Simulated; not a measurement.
# Lattice and modes of Ga(1−x)Al(x)N (zinc blende start)

Aim: how do volume, mixing energy and zone-centre response change with x in Ga(1−x)Al(x)N (zinc blende start)?

Program: an electronic-structure code. Level of theory: DFT LDA, scalar-relativistic, plane waves, PAW; PAW set soft_1. Results are calculated unless marked as measured.

### Step 1. Set-up

The structure is cubic, space group F-43m (No. 216). Conventional cell: a = 4.500 Å, b = 4.500 Å, c = 4.500 Å, α = 90.00°, β = 90.00°, γ = 90.00°. N has 4 Ga at 1.95 Å nearest. Ga has 4 N at 1.95 Å nearest. Farther neighbours and most contacts between anions are not listed.

As a file:

```
N Ga
1.0
     4.50000    0.00000    0.00000
     0.00000    4.50000    0.00000
     0.00000    0.00000    4.50000
N Ga
4 4
Direct
  0.25000 0.25000 0.25000
  0.75000 0.75000 0.25000
  0.75000 0.25000 0.75000
  0.25000 0.75000 0.75000
  0.00000 0.00000 0.00000
  0.50000 0.50000 0.00000
  0.50000 0.00000 0.50000
  0.00000 0.50000 0.50000
```

### Step 2. First relaxation: x = 0

The cell for x = 0 and its atoms are relaxed from a typed start.

The input, input.yaml:

```yaml
crystal:
  lattice:
    - [4.5, 0.0, 0.0]
    - [0.0, 4.5, 0.0]
    - [0.0, 0.0, 4.5]
  atoms:
    - { symbol: "N", position: [0.25, 0.25, 0.25] }
    - { symbol: "N", position: [0.75, 0.75, 0.25] }
    - { symbol: "N", position: [0.75, 0.25, 0.75] }
    - { symbol: "N", position: [0.25, 0.75, 0.75] }
    - { symbol: Ga, position: [0.0, 0.0, 0.0] }
    - { symbol: Ga, position: [0.5, 0.5, 0.0] }
    - { symbol: Ga, position: [0.5, 0.0, 0.5] }
    - { symbol: Ga, position: [0.0, 0.5, 0.5] }
kpoints:
  mp_grid: { grid: [6, 6, 6] }
hamiltonian:
  xc: lda
  pseudopotentials: { kind: paw, paw: { folder: soft_1 }, xc_functional: pbe }
scf:
  occupations: { method: gaussian, width: 0.02 }
output:
  forces: true
  stress: true
  eigenvalues: true
relax:
  adjacent_minimum: "off"
  f_tol: 0.004
  max_steps: 80
  cell: { stress_tol: 0.04 }
```

Started as:

```
$ dft run input.yaml --threads 4 --pin off --max-ram 16384MiB --backend cpu --events-out ev --progress --plain --runs-dir out
```

Numbers of over 12 decimals in the logs are rounded to 6 here.

The log of the run:

```text
Engine: dft, aarch64-unknown-linux-gnu
Pseudopotentials: kind: paw
Pseudopotential: N, paw, valence charge 5, recommended cutoff 420 eV (normal), soft_1/N.paw
Pseudopotential: Ga, paw, valence charge 13, recommended cutoff 420 eV (normal), soft_1/Ga.paw
Functional definition: SPW92
  exchange = slater_x
  correlation = pw_c
Crystal: 8 atoms, lattice volume = 91.125 Å³
[...]
cell:  # Å, volume = 88.4303 Å³
    - [4.455199, 0, 0]
    - [0, 4.455199, 0]
    - [0, 0, 4.455199]
  atoms:
    - { symbol: N, position: [0.25, 0.25, 0.25] }
    - { symbol: N, position: [0.750000, 0.750000, 0.25] }
    - { symbol: N, position: [0.750000, 0.25, 0.750000] }
    - { symbol: N, position: [0.25, 0.750000, 0.750000] }
    - { symbol: Ga, position: [0, 0, 0] }
    - { symbol: Ga, position: [0.5, 0.5, 0] }
    - { symbol: Ga, position: [0.5, 0, 0.5] }
    - { symbol: Ga, position: [0, 0.5, 0.5] }
[key lines of the parts left out:]
SCF converged after 4 iterations
Free energy (F): -16328.351153 eV
Fermi energy:    10.786293 eV
P = ⅓ Tr σ = -0.0005 GPa (-0.005 kbar)
```

Wall time 16 s (4 threads of Arm Neoverse V1, shared host); peak memory 0.4 GiB; 62 s of CPU time.

Step by step:

| step | energy less that of the first step (eV) | largest force component (eV/Å) | pressure (GPa) | volume (Å³) |
| --- | --- | --- | --- | --- |
| 1 | 0.0000 | 0.0000 | -5.68 | 91.12 |
| 2 | -0.0448 | 0.0000 | -2.28 | 89.48 |
| 3 | -0.0546 | 0.0000 | 0.12 | 88.42 |
| 4 | -0.0545 | 0.0000 | 0.00 | 88.47 |
| 5* | -0.0491 | 0.0000 | -0.09 | 88.47 |
| 6 | -0.0492 | 0.0000 | 0.00 | 88.43 |
| 7* | -0.0492 | 0.0000 | 0.00 | 88.43 |

Relaxation steps marked * repeat the geometry before them on a plane-wave basis chosen anew for their cell, so energy and pressure can jump there.

Forces are held to the 96 operations that the run works with; a distortion that breaks them can't arise in this run.

| conventional cell, symmetrised | before | after | change |
| --- | --- | --- | --- |
| a (Å) | 4.500 | 4.455 | -1.0 % |
| b (Å) | 4.500 | 4.455 | -1.0 % |
| c (Å) | 4.500 | 4.455 | -1.0 % |
| volume (Å³/atom) | 11.39 | 11.05 | -3.0 % |

Final coordinates:

```
N Ga
1.0
     4.45520    0.00000    0.00000
     0.00000    4.45520    0.00000
     0.00000    0.00000    4.45520
N Ga
4 4
Direct
  0.25000 0.25000 0.25000
  0.75000 0.75000 0.25000
  0.75000 0.25000 0.75000
  0.25000 0.75000 0.75000
  0.00000 0.00000 0.00000
  0.50000 0.50000 0.00000
  0.50000 0.00000 0.50000
  0.00000 0.50000 0.50000
```

This step gave:

```
pressure          : -4.57e-4 GPa
gap on the k-mesh : 1.961 eV
volume per atom   : 11.05 Å³
```

The relaxation ends at 11.05 Å³/atom.

### Step 3. A member of the series: x = 0

The relaxation for x = 0 is finished with tight tolerances.

input.yaml, the sections that differ from step 2:

```yaml
crystal:
  lattice:
    - [4.455198988, 0.0, 0.0]
    - [0.0, 4.455198988, 0.0]
    - [0.0, 0.0, 4.455198988]
  atoms:
    - { symbol: "N", position: [0.25, 0.25, 0.25] }
    - { symbol: "N", position: [0.75, 0.75, 0.25] }
    - { symbol: "N", position: [0.75, 0.25, 0.75] }
    - { symbol: "N", position: [0.25, 0.75, 0.75] }
    - { symbol: Ga, position: [0.0, 0.0, 0.0] }
    - { symbol: Ga, position: [0.5, 0.5, 0.0] }
    - { symbol: Ga, position: [0.5, 0.0, 0.5] }
    - { symbol: Ga, position: [0.0, 0.5, 0.5] }
scf:
  occupations: { method: fixed }
relax:
  adjacent_minimum: "off"
  f_tol: 0.001
  max_steps: 60
  cell: { stress_tol: 0.01 }
# kpoints, hamiltonian, output: as in step 2
```

The log of the run:

```text
[...]
Crystal: 8 atoms, lattice volume = 88.430 Å³
Basis set: ecut = 420 eV, 1743 PW (Γ)
Bands: 44, of which v1, the nominal top of the filled ones, is band 36 counted from 1 (35 counted from 0)
Symmetry: 96 space group operations
[...]
k-points: 20 of 216 (time reversal used)
[...]
- [4.455198988, 0.0, 0.0]
    - [0.0, 4.455198988, 0.0]
    - [0.0, 0.0, 4.455198988]
  atoms:
    - { symbol: N, position: [0.25, 0.25, 0.25] }
    - { symbol: N, position: [0.75, 0.75, 0.25] }
    - { symbol: N, position: [0.75, 0.25, 0.75] }
    - { symbol: N, position: [0.25, 0.75, 0.75] }
    - { symbol: Ga, position: [0.0, 0.0, 0.0] }
    - { symbol: Ga, position: [0.5, 0.5, 0.0] }
    - { symbol: Ga, position: [0.5, 0.0, 0.5] }
    - { symbol: Ga, position: [0.0, 0.5, 0.5] }
[key lines of the parts left out:]
SCF converged after 6 iterations
Free energy (F): -16328.351153 eV
Fermi energy:    9.805550 eV
P = ⅓ Tr σ = -0.0004 GPa (-0.004 kbar)
```

The job ended after 5.6 s (4 threads; peak memory 0.38 GiB; 21 s of CPU time).

Little changed from the start: no atom moved by 0.005 Å and no cell edge by 0.1 %.

The forces vanish by symmetry.

### Step 4. Zone-centre modes of the member: x = 0

The zone-centre modes follow for x = 0, with the response to a field. This cell is a multiple of the primitive cell of the parent lattice, whose zone-edge modes fold onto its centre.

input.yaml, as its differences from that of step 3:

```diff
@@ -22,9 +22,6 @@
 output:
-  forces: true
-  stress: true
   eigenvalues: true
-relax:
-  adjacent_minimum: "off"
-  f_tol: 0.001
-  max_steps: 60
-  cell: { stress_tol: 0.01 }
+phonons:
+  method: dfpt
+  dielectric: true
+  rigid_motions: translations
```

The log of the run:

```text
[...]
Crystal: 8 atoms, lattice volume = 88.430 Å³
Basis set: ecut = 420 eV, 1743 PW (Γ), exchange–correlation on 60×60×60 points (8 copies of the dense FFT grid, shifted against one another)
Bands: 44, of which v1, the nominal top of the filled ones, is band 36 counted from 1 (35 counted from 0)
Symmetry: 96 space group operations
k-points: 68 of 216 (irreducible under 2 space group operations, time reversal used)
[...]
SCF iter   1: F=—  HF=-16330.925029 eV  |F-HF|=—  |Δ(HF+E_count)|=         —  Δρ=1.07e-1  dr2=8.84e0  ethr=3.10e-3  ⟨swp⟩=4.5  Hψ=8700  notcnv=0  defer=274
[...]
SCF iter  10: F=-16328.351156 eV  HF=-16328.351156 eV  |F-HF|=0.00e0  |Δ(HF+E_count)|=  1.11e-10  Δρ=1.89e-7  dr2=3.56e-11  ethr=1.00e-12  ⟨swp⟩=11.5  Hψ=16199  notcnv=0
SCF 1 converged in 10 iterations: F = -16328.351156 eV  dr2 = 3.56e-11
[...]
DFPT response loops at Γ: preconditioner auto → Resta (q_TF=auto, 2.636 Å⁻¹)  ε∞=5.5 (no band partly filled); β = 1.00, the filter's whole step (`scf.mixing.beta` (0.50) is not read by the response loops at its default; to damp them type it under 1.00, their step now; it binds the ground state too); Broyden in place of MSR1
── the response to a field inside a basis, on 6×6×6 k-points: an SCF that follows is theirs, and a resumed run solves both again ──
Bands: 37, of which v1, the nominal top of the filled ones, is band 36 counted from 1 (35 counted from 0)
k-points: 10 of 216 (time reversal used)
[...]
Eigensolver: Dense (10 Hₖ)
SCF iter   1: F=—  HF=-16328.251197 eV  |F-HF|=—  |Δ(HF+E_count)|=         —  Δρ=4.53e-4  dr2=5.36e-5  ethr=1.00e-1
[...]
SCF iter   4: F=-16328.251192 eV  HF=-16328.251192 eV  |F-HF|=9.19e-9  |Δ(HF+E_count)|=   7.19e-7  Δρ=1.36e-5  dr2=8.98e-8  ethr=3.32e-9
SCF 1 converged in 4 iterations: F = -16328.251192 eV  dr2 = 8.98e-8
[...]
WARN: field response: ε∞ stands inside a basis, on 6×6×6 points; the force constants stand on the 6×6×6 k-mesh, whose period is 10.93 times the interband length at k = (0.0000, 0.0000, 0.0000), direct gap 1.961 eV, under 14: take them and everything formed from them as unconverged, and compare with a denser kpoints.mp_grid
SCF converged after 10 iterations
Free energy (F): -16328.351156 eV
[...]
Internal energy: -16328.351156 eV  (E = F + TS)
E sigma→0 (E₀):  -16328.351156 eV
Fermi energy:    9.805551 eV
[...]
--- Band table (eV; the first three rows and the last of 68) ---
  k-point 0: bands = [... 32 lower, 6.9497, 9.8056, 9.8056, 9.8056, 11.7668, 13.0736, 13.0736, 13.0736, ... 4 higher]
  k-point 1: bands = [... 32 lower, 7.1106, 9.0006, 9.5676, 9.5676, 12.5898, 13.3386, 13.6852, 13.6852, ... 4 higher]
  k-point 2: bands = [... 32 lower, 7.5659, 7.7026, 8.9671, 8.9671, 13.8093, 14.0083, 15.0655, 15.0655, ... 4 higher]
  k-point 67: bands = [... 32 lower, 8.7811, 8.7811, 8.7811, 8.7811, 14.5787, 14.5787, 14.5787, 14.5787, ... 4 higher]
--- Phonons (Γ-DFPT): 2 representative perturbations + reference, on 68 of 216 k-points (Σ response iterations 7) ---
  k mesh reduced under 2 symmetry operations, with k and −k counted as one. Each operation leaves every solved perturbation unchanged. A smaller set is not considered because the run solves the response to a homogeneous field
  ASR residual: 8.311e-5 → 0.000e0 eV/Å²; symmetrization residual: 2.165e-6 eV/Å²
  ASR residual per site (eV/Å²): 8.31e-5 8.31e-5 8.31e-5 8.31e-5 8.33e-7 8.33e-7 8.33e-7 8.33e-7
  Γ frequencies (cm⁻¹): 0.00 0.00 0.00 193.35 193.35 193.35 193.35 193.35 193.35 346.74 346.74 346.74 552.52 552.52 552.52 615.83 615.83 615.83 615.83 615.83 615.83 688.59 688.59 688.59
  ε∞ (high-frequency dielectric tensor):
        5.757372     0.000000    -0.000000
        0.000000     5.757372     0.000000
       -0.000000     0.000000     5.757372
  ε⁰ (static dielectric tensor: ions relaxed, cell fixed):
       10.089409    -0.000000    -0.000000
       -0.000000    10.089409     0.000000
       -0.000000     0.000000    10.089409
  ε⁰ − ε∞ (ionic part):
        4.332037    -0.000000    -0.000000
       -0.000000     4.332037     0.000000
       -0.000000     0.000000     4.332037
  softest optical mode at Γ: 193.35 cm⁻¹; the repairs (sum rule, projections) moved no ω² at Γ by more than (1.62 cm⁻¹)²
  Born effective charges Z* (e; rows j = field, columns β = displacement):
    site 0:
        -2.63253    0.00000   -0.00000
        -0.00000   -2.63253    0.00000
        -0.00000    0.00000   -2.63253
    site 1:
        -2.63253   -0.00000   -0.00000
        -0.00000   -2.63253   -0.00000
         0.00000    0.00000   -2.63253
    site 2:
        -2.63253   -0.00000   -0.00000
         0.00000   -2.63253    0.00000
        -0.00000    0.00000   -2.63253
    site 3:
        -2.63253    0.00000   -0.00000
        -0.00000   -2.63253    0.00000
        -0.00000    0.00000   -2.63253
    site 4:
         2.63253    0.00000    0.00000
         0.00000    2.63253   -0.00000
         0.00000   -0.00000    2.63253
    site 5:
         2.63253    0.00000    0.00000
         0.00000    2.63253   -0.00000
         0.00000   -0.00000    2.63253
    site 6:
         2.63253    0.00000    0.00000
         0.00000    2.63253   -0.00000
         0.00000   -0.00000    2.63253
    site 7:
         2.63253    0.00000    0.00000
         0.00000    2.63253   -0.00000
         0.00000   -0.00000    2.63253
  Z* charge neutrality: 2.941e-3 e pre-enforcement
  solved inside a basis spanned on kpoints, on 6×6×6 k-points, its susceptibility summed on 10×10×10: ε∞ is read to err by 2.3e-2, Z* by 1.5e-2 e (field_mesh: kpoints solves on kpoints); Z* is corrected for what the basis lacks
  optical modes at Γ without the LO–TO term, one row a degenerate level:
      ω (cm⁻¹)  modes    IR ((D/Å)²/amu)
        193.35      6             0.0000
        346.74      3             0.0000
        552.52      3           164.4939
        615.83      6             0.0000
        688.59      3             0.0000
  optical modes at Γ + LO–TO along q̂ = [1.0000, 0.0000, 0.0000]:
      ω (cm⁻¹)  modes    IR ((D/Å)²/amu)
        193.35      6             0.0000
        346.74      3             0.0000
[...]
optical modes at Γ + LO–TO along q̂ = [0.0000, 1.0000, 0.0000]:
      ω (cm⁻¹)  modes    IR ((D/Å)²/amu)
        193.35      6             0.0000
        346.74      3             0.0000
        552.52      2           109.6626
        615.83      6             0.0000
        688.59      3             0.0000
        731.42      1            54.8313
  optical modes at Γ + LO–TO along q̂ = [0.0000, 0.0000, 1.0000]:
      ω (cm⁻¹)  modes    IR ((D/Å)²/amu)
        193.35      6             0.0000
        346.74      3             0.0000
        552.52      2           109.6626
        615.83      6             0.0000
        688.59      3             0.0000
        731.42      1            54.8313
```

Wall time 65 s (4 threads); peak memory 1.4 GiB.

This step gave:

| Property | Result |
| --- | --- |
| sum-rule residual before enforcement | 8.31e-5 eV/Å² |
| miss of the charge sum rule | 0.002941 e |
| estimated error of the dielectric tensor | 0.02284 |
| estimated error of the Born charges | 0.01498 e |
| mean high-frequency dielectric constant | 5.757 |
| largest Born charge (third of the trace) | -2.632 e |
| mean static dielectric constant | 10.09 |
| top of the zone-centre spectrum with the field | 731.4 cm⁻¹ |
| highest mode at the zone centre of this cell (no LO-TO term) | 688.6 cm⁻¹ |
| lowest mode at the zone centre of this cell, translations apart | 193.3 cm⁻¹ |

Without the LO-TO term. Patterns of degenerate modes are one choice out of their space. Modes at Γ, with each element's share of the kinetic energy:

| mode | frequency (cm⁻¹) | N % | Ga % |
| --- | --- | --- | --- |
| 1 | 0.0 | 17 | 83 |
| 2 | 0.0 | 17 | 83 |
| 3 | 0.0 | 17 | 83 |
| 4 | 193.3 | 7 | 93 |
| 5 | 193.3 | 7 | 93 |
| 6 | 193.3 | 7 | 93 |
| 7 | 193.3 | 7 | 93 |
| 8 | 193.3 | 7 | 93 |
| 9 | 193.3 | 7 | 93 |
| 10 | 346.7 | 0 | 100 |
| 11 | 346.7 | 0 | 100 |
| 12 | 346.7 | 0 | 100 |
| 13 | 552.5 | 83 | 17 |
| 14 | 552.5 | 83 | 17 |
| 15 | 552.5 | 83 | 17 |
| 16 | 615.8 | 93 | 7 |
| 17 | 615.8 | 93 | 7 |
| 18 | 615.8 | 93 | 7 |
| 19 | 615.8 | 93 | 7 |
| 20 | 615.8 | 93 | 7 |
| 21 | 615.8 | 93 | 7 |
| 22 | 688.6 | 100 | 0 |
| 23 | 688.6 | 100 | 0 |
| 24 | 688.6 | 100 | 0 |

Displacements in mode 8 (193.3 cm⁻¹), the largest set to 1:
```
N1   0.10 -0.33 -0.48
N2  -0.47  0.33  0.48
N3   0.47  0.33 -0.01
N4  -0.10 -0.33  0.01
Ga5 -0.41 -0.70 -0.08
Ga6  0.40  0.09  0.08
Ga7 -0.40  0.70  1.00
Ga8  0.41 -0.09 -1.00
```

Displacements in mode 24 (688.6 cm⁻¹), the largest set to 1:
```
N1   0.00 -0.33 -1.00
N2   0.00  0.33 -1.00
N3   0.00 -0.33  1.00
N4   0.00  0.33  1.00
Ga5  0.00  0.00  0.00
Ga6  0.00  0.00  0.00
Ga7  0.00  0.00  0.00
Ga8  0.00  0.00  0.00
```

Levels of the cell without the LO-TO term. Lines of the infrared spectrum (strongest = 100):

| position (cm⁻¹) | relative intensity |
| --- | --- |
| 193 | 0.0 |
| 347 | 0.0 |
| 552 | 100 |
| 616 | 0.0 |
| 689 | 0.0 |

Without the field, and with the three translations set apart, the lowest mode of the cell is real, 193 cm⁻¹, and the highest lies at 688.6 cm⁻¹.

The log warns of the k mesh: “the force constants stand on the 6×6×6 k-mesh, whose period is 10.93 times the interband length at k = (0.0000, 0.0000, 0.0000), direct gap 1.961 eV, under 14: take them and everything formed from them as unconverged”. So the frequencies of this run count as unconverged too.

### Step 5. First relaxation: x = 1

The cell for x = 1 and its atoms are relaxed from a typed start.

System of this step: AlN. It takes space group F-43m (No. 216, cubic). Conventional cell: a = 4.380 Å, b = 4.380 Å, c = 4.380 Å, α = 90.00°, β = 90.00°, γ = 90.00°. Nearest to N lie 4 Al at 1.90 Å. Nearest to Al lie 4 N at 1.90 Å. Farther neighbours and most contacts between anions are not listed.

The input, input.yaml:

```yaml
crystal:
  lattice:
    - [4.38, 0.0, 0.0]
    - [0.0, 4.38, 0.0]
    - [0.0, 0.0, 4.38]
  atoms:
    - { symbol: "N", position: [0.25, 0.25, 0.25] }
    - { symbol: "N", position: [0.75, 0.75, 0.25] }
    - { symbol: "N", position: [0.75, 0.25, 0.75] }
    - { symbol: "N", position: [0.25, 0.75, 0.75] }
    - { symbol: Al, position: [0.0, 0.0, 0.0] }
    - { symbol: Al, position: [0.5, 0.5, 0.0] }
    - { symbol: Al, position: [0.5, 0.0, 0.5] }
    - { symbol: Al, position: [0.0, 0.5, 0.5] }
kpoints:
  mp_grid: { grid: [6, 6, 6] }
hamiltonian:
  xc: lda
  pseudopotentials: { kind: paw, paw: { folder: soft_1 }, xc_functional: pbe }
scf:
  occupations: { method: gaussian, width: 0.02 }
output:
  forces: true
  stress: true
  eigenvalues: true
relax:
  adjacent_minimum: "off"
  f_tol: 0.004
  max_steps: 80
  cell: { stress_tol: 0.04 }
```

The log of the run:

```text
[...]
Crystal: 8 atoms, lattice volume = 84.028 Å³
Basis set: ecut = 420 eV, 1647 PW (Γ)
Bands: 24, of which v1, the nominal top of the filled ones, is band 16 counted from 1 (15 counted from 0)
Symmetry: 96 space group operations
[...]
k-points: 20 of 216 (time reversal used)
[...]
cell:  # Å, volume = 81.8663 Å³
    - [4.342118, 0, 0]
    - [0, 4.342118, 0]
    - [0, 0, 4.342118]
  atoms:
    - { symbol: N, position: [0.25, 0.25, 0.25] }
    - { symbol: N, position: [0.75, 0.75, 0.25] }
    - { symbol: N, position: [0.75, 0.25, 0.75] }
    - { symbol: N, position: [0.25, 0.75, 0.75] }
    - { symbol: Al, position: [0, 0, 0] }
    - { symbol: Al, position: [0.5, 0.5, 0] }
    - { symbol: Al, position: [0.5, 0, 0.5] }
    - { symbol: Al, position: [0, 0.5, 0.5] }
[key lines of the parts left out:]
SCF converged after 3 iterations
Free energy (F): -3559.245021 eV
Fermi energy:    8.480247 eV
P = ⅓ Tr σ = -0.0031 GPa (-0.031 kbar)
```

It took 7.5 s on 4 threads; peak memory 0.34 GiB.

Relaxation path:

| step | energy less that of the first step (eV) | largest force component (eV/Å) | pressure (GPa) | volume (Å³) |
| --- | --- | --- | --- | --- |
| 1 | 0.0000 | 0.0000 | -5.21 | 84.03 |
| 2 | -0.0295 | 0.0000 | -2.58 | 82.92 |
| 3 | -0.0403 | 0.0000 | 0.09 | 81.87 |
| 4 | -0.0402 | 0.0000 | 0.00 | 81.91 |
| 5* | -0.0360 | 0.0000 | -0.11 | 81.91 |
| 6 | -0.0361 | 0.0000 | 0.00 | 81.87 |
| 7* | -0.0361 | 0.0000 | 0.00 | 81.87 |

Relaxation steps marked * repeat the geometry before them on a plane-wave basis chosen anew for their cell, so energy and pressure can jump there.

Forces are held to the 96 operations that the run works with; a distortion that breaks them can't arise in this run.

| conventional cell, symmetrised | before | after | change |
| --- | --- | --- | --- |
| a (Å) | 4.380 | 4.342 | -0.9 % |
| b (Å) | 4.380 | 4.342 | -0.9 % |
| c (Å) | 4.380 | 4.342 | -0.9 % |
| volume (Å³/atom) | 10.50 | 10.23 | -2.6 % |

Final coordinates:

```
N Al
1.0
     4.34212    0.00000    0.00000
     0.00000    4.34212    0.00000
     0.00000    0.00000    4.34212
N Al
4 4
Direct
  0.25000 0.25000 0.25000
  0.75000 0.75000 0.25000
  0.75000 0.25000 0.75000
  0.25000 0.75000 0.75000
  0.00000 0.00000 0.00000
  0.50000 0.50000 0.00000
  0.50000 0.00000 0.50000
  0.00000 0.50000 0.50000
```

The relaxation ends at 10.23 Å³/atom.

(Part 1 of 2 ends here.)

[Logs are printed without paths, hosts, clocks, repeated set-up lines and the standing remarks that a program may print on its own settings, such as how far it seeks lower states.]

[Hosts, paths, dates, database ids (printed as entryN), source tags and the programs' standing remarks are cut or masked in the printed files.]
